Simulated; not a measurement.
# GaS (GaSe type monolayer): the gap up the ladder of methods, part 2 of 2

What gap does each level of theory give for GaS (GaSe type monolayer), and in what time?

Density functionals, hybrids and G0W0, plane waves, PAW. Known limits of the many-body steps: finite bands, screening cutoff and k mesh; no spin-orbit coupling in G0W0; d shells not analysed; screening cutoff under 40 eV in some runs.

So far. Step 3 (PBE+SOC on the 6×6×1 mesh): Over mesh and listed points the gap is 2.536 eV, from k = (0.100, 0.100, 0.000) to k = (0.500, 0.000, 0.000). The least direct gap found is 2.709 eV, at k = Γ. On the 6×6×1 mesh alone the same run gives 2.543 eV, so that mesh misses an edge of PBE+SOC: 2.543 − 2.536 = +0.007 eV. PBE+SOC against PBE: 2.536 − 2.538 = −0.002 eV, with the same mesh, set of files (read in its fully relativistic form for the spin-orbit run) and cutoff, and both edges at the same k points.

## Step 5: G0W0@PBE, 6×6×1 mesh, 482 empty bands, screening to 70 eV, PAW set soft_1 files

G0W0 replaces the xc potential by a self-energy built once from the orbitals of the start. Levels are corrected in the window of bands that the input names, at points of the mesh.

This step: G0W0 on PBE, plane waves, PAW; PAW set soft_1.

Input file input.yaml:

```yaml
crystal:
  lattice:
    - [3.5920974982, 0.0, 0.0]
    - [-1.7960487491, 3.1108476863, 0.0]
    - [0.0, 0.0, 32.5]
  atoms:
    - { symbol: Ga, position: [0.3333333333, 0.6666666667, 0.5377027819] }
    - { symbol: Ga, position: [0.3333333333, 0.6666666667, 0.4622972181] }
    - { symbol: S, position: [0.6666666667, 0.3333333333, 0.571334779] }
    - { symbol: S, position: [0.6666666667, 0.3333333333, 0.428665221] }
  periodic: [true, true, false]
kpoints:
  mp_grid: { grid: [6, 6, 1] }
hamiltonian:
  xc: pbe
  pseudopotentials: { kind: paw, paw: { folder: soft_1 } }
scf:
  occupations: { method: fixed }
  convergence: { dr2_threshold: 1.0e-10 }
gw:
  n_empty_bands: 482
  ecut_chi: 70.0
  qp_bands: [v2, c2]
  qp_kpoints: band_edges
  screening: { model: contour_deformation }
```

The run is started by

```
$ dft run input.yaml --threads 3 --pin off --max-ram 92160MiB --backend cuda --events-out ev --progress --plain --runs-dir out --devices 1 --max-vram 13GiB
```

Numbers of over 12 decimals in the logs are rounded to 6 here.

Log:

```text
GPUs: using 1 of 1 available (devices: 1).
[...]
GPU FFT provider: cuFFT
GPU libraries: cuBLAS 13.8.2, cuFFT 12.4.0, cuSOLVER 12.3.4
Crystal: 4 atoms, lattice volume = 363.170 Å³
Basis set: ecut = 420 eV, 6985 PW (Γ)
Bands: 23, of which v1, the nominal top of the filled ones, is band 19 counted from 1 (18 counted from 0)
Symmetry: 12 space group operations
[...]
k-points: 7 of 36 (time reversal used)
[...]
1    21     -2.3529    -7.6679    -3.7642   -12.1953  0.7831    -1.5790    -1.5897  root
[...]
6    18     -7.8153   -18.0206     2.5519   -14.6713  0.7289    -8.6300    -8.6128  root
     6    19     -7.6162   -15.8810     1.6061   -13.4335  0.7616    -8.4714    -8.4575  root
     6    20     -3.5185    -7.3651    -3.2092   -11.0540  0.7874    -3.0353    -3.0387  root
     6    21     -2.3744   -10.0433    -3.7269   -14.7973  0.7717    -1.3274    -1.3474  root
[key lines of the parts left out:]
SCF converged after 11 iterations
Free energy (F): -9372.788601 eV
Fermi energy:    -6.269592 eV
```

Run time: 43 s. Hardware: 1 × NVIDIA H100 80GB HBM3 (shared by 6 runs) with 3 threads of AMD EPYC 7R13 (Zen 3), shared host; peak memory 1.9 GiB; 58 s of CPU time.

Numbers from this step:

- bands summed: 501
- plane waves in the screening matrix: 519
- G0W0 gap over the corrected points: 3.854 eV
- k of the valence top: 0, 0.1667, 0
- k of the conduction bottom: 0, -0.5, 0
- starting gap on the mesh: 2.544 eV
- Z at the valence top: 0.7612
- Z at the conduction bottom: 0.7873
- least direct G0W0 gap over the corrected points: 4.372 eV

Over all 7 irreducible mesh points the G0W0 gap is 3.854 eV, from k = (0.000, 0.167, 0.000) to k = (0.000, -0.500, 0.000). The PBE gap of this run on the mesh is 2.544 eV. The two states that bound the G0W0 gap lie that far apart at the start, so the correction of the gap is 3.854 − 2.544 = +1.310 eV.

## Step 6: The ladder

Each gap is the least one over the points named; times are wall times on shared hosts, not benchmarks. A G0W0 time includes the run's own self-consistent start. Runs with listed points see these and the mesh alone, so an edge that moves elsewhere is missed. Rows marked * are further runs, not shown as steps, whose inputs differ from the G0W0 step on the same start in the columns given; solver thresholds can differ too. Symmetry makes (0.500, 0.000, 0.000) and (0.000, -0.500, 0.000) one point.

```tsv
level	mesh	files, cutoff	bands summed, screening	points	gap (eV)	valence top	conduction bottom	least direct gap (eV)	time
PBE	6×6×1	soft_1 PAW, 420 eV	-	mesh and path	2.538	(0.100, 0.100, 0.000)	(0.500, 0.000, 0.000)	2.712	6.7 s
PBE+SOC	6×6×1	soft_1 PAW, 420 eV	-	mesh and listed points	2.536	(0.100, 0.100, 0.000)	(0.500, 0.000, 0.000)	2.709	9.5 s
HSE06	6×6×1	soft_1 PAW, 420 eV	-	mesh and listed points	3.299	(0.100, 0.100, 0.000)	(0.500, 0.000, 0.000)	3.735	33 s
G0W0@PBE*	6×6×1	soft_1 PAW, 420 eV	212, 38 eV	all 7 irreducible mesh points	3.744	(0.000, 0.167, 0.000)	(0.000, -0.500, 0.000)	4.370	29 s
G0W0@PBE	6×6×1	soft_1 PAW, 420 eV	501, 70 eV	all 7 irreducible mesh points	3.854	(0.000, 0.167, 0.000)	(0.000, -0.500, 0.000)	4.372	43 s
```

## Step 7: Outcome

```yaml
pbe_over_mesh_and_path: 2.538 eV
pbe_soc_over_mesh_and_listed_points: 2.536 eV
hse06_over_mesh_and_listed_points: 3.299 eV
g0w0_pbe_501_bands_6x6x1_over_all_7_irreducible_mesh_points: 3.854 eV
known_limits: finite bands, screening cutoff and k mesh; no spin-orbit coupling in G0W0; d shells not analysed; screening cutoff under 40 eV in some runs
```

In words: The rows run from 2.536 eV (PBE+SOC) to 3.854 eV (G0W0@PBE (501 bands, 6×6×1)). They differ in bands and screening cutoff of G0W0 and the points over which the gap was sought as well as in level, so only pairs that share these are like for like. PBE+SOC against PBE: 2.536 − 2.538 = −0.002 eV, with the same mesh, set of files (read in its fully relativistic form for the spin-orbit run) and cutoff, and both edges at the same k points. The spin-orbit run sees mesh and listed points alone, so its gap is an upper bound: the coupling can move an edge off these points, the more so as this crystal has no centre of inversion, and the change over the zone, its sign included where it is small, is not known. HSE06 against PBE: 3.299 − 2.538 = +0.761 eV, with the same mesh, files and cutoff, and both edges at the same k points. G0W0@PBE (501 bands, 6×6×1) moves the gap of its own start on the mesh by 3.854 − 2.544 = +1.310 eV, between the same two levels. Over mesh and path, PBE puts the valence top at k = (0.100, 0.100, 0.000), where no G0W0 correction was computed. The G0W0 gap over the whole zone is therefore not known from this run; at its settings it can only be equal to or under the 3.854 eV found, and no correction is carried over from another point. For the start itself the gap is 2.538 eV over mesh and path and 2.544 eV on the mesh of the G0W0 run. What spin-orbit coupling does to the G0W0 levels was not computed, so no sum with the G0W0 gap is formed. For G0W0@PBE: from 212 bands and 38 eV to 501 bands and 70 eV the gap moves by 3.854 − 3.744 = +0.110 eV; bands and screening cutoff rise together, so their parts are not told apart. Two runs can't test a law of convergence, so the limit is not known. The G0W0 runs are scalar-relativistic. One-shot GW is known to converge slowly in bands for compounds with shallow d shells. The cell holds Ga; the filling of the d shell and its place against the gap were not analysed here. No pair of G0W0 runs that differ in the mesh alone is shown (6×6×1 is a supercell whose nearest images lie 22 Å apart), so the error from the mesh is not known here. G0W0 is shown with one set of atomic data (soft_1 PAW), so the error from the files is not known here. A screening cutoff under 40 eV is crude: G0W0@PBE with 212 bands at 38 eV.

[Paths, hosts, dates, memory and timing lines, banners, echoed tables and standing remarks are left out of the program output.]

[Logs are printed without paths, hosts, clocks, repeated set-up lines and the standing remarks that a program may print on its own settings, such as how far it seeks lower states.]

[Runs of the session that timed out or met a known fault of the program may be left out.]

[Cells called generated may have been cut or substituted from an entry of the Crystallography Open Database or the Materials Project.]

[Hosts, paths, dates, database ids (printed as entryN), source tags and the programs' standing remarks are cut or masked in the printed files.]
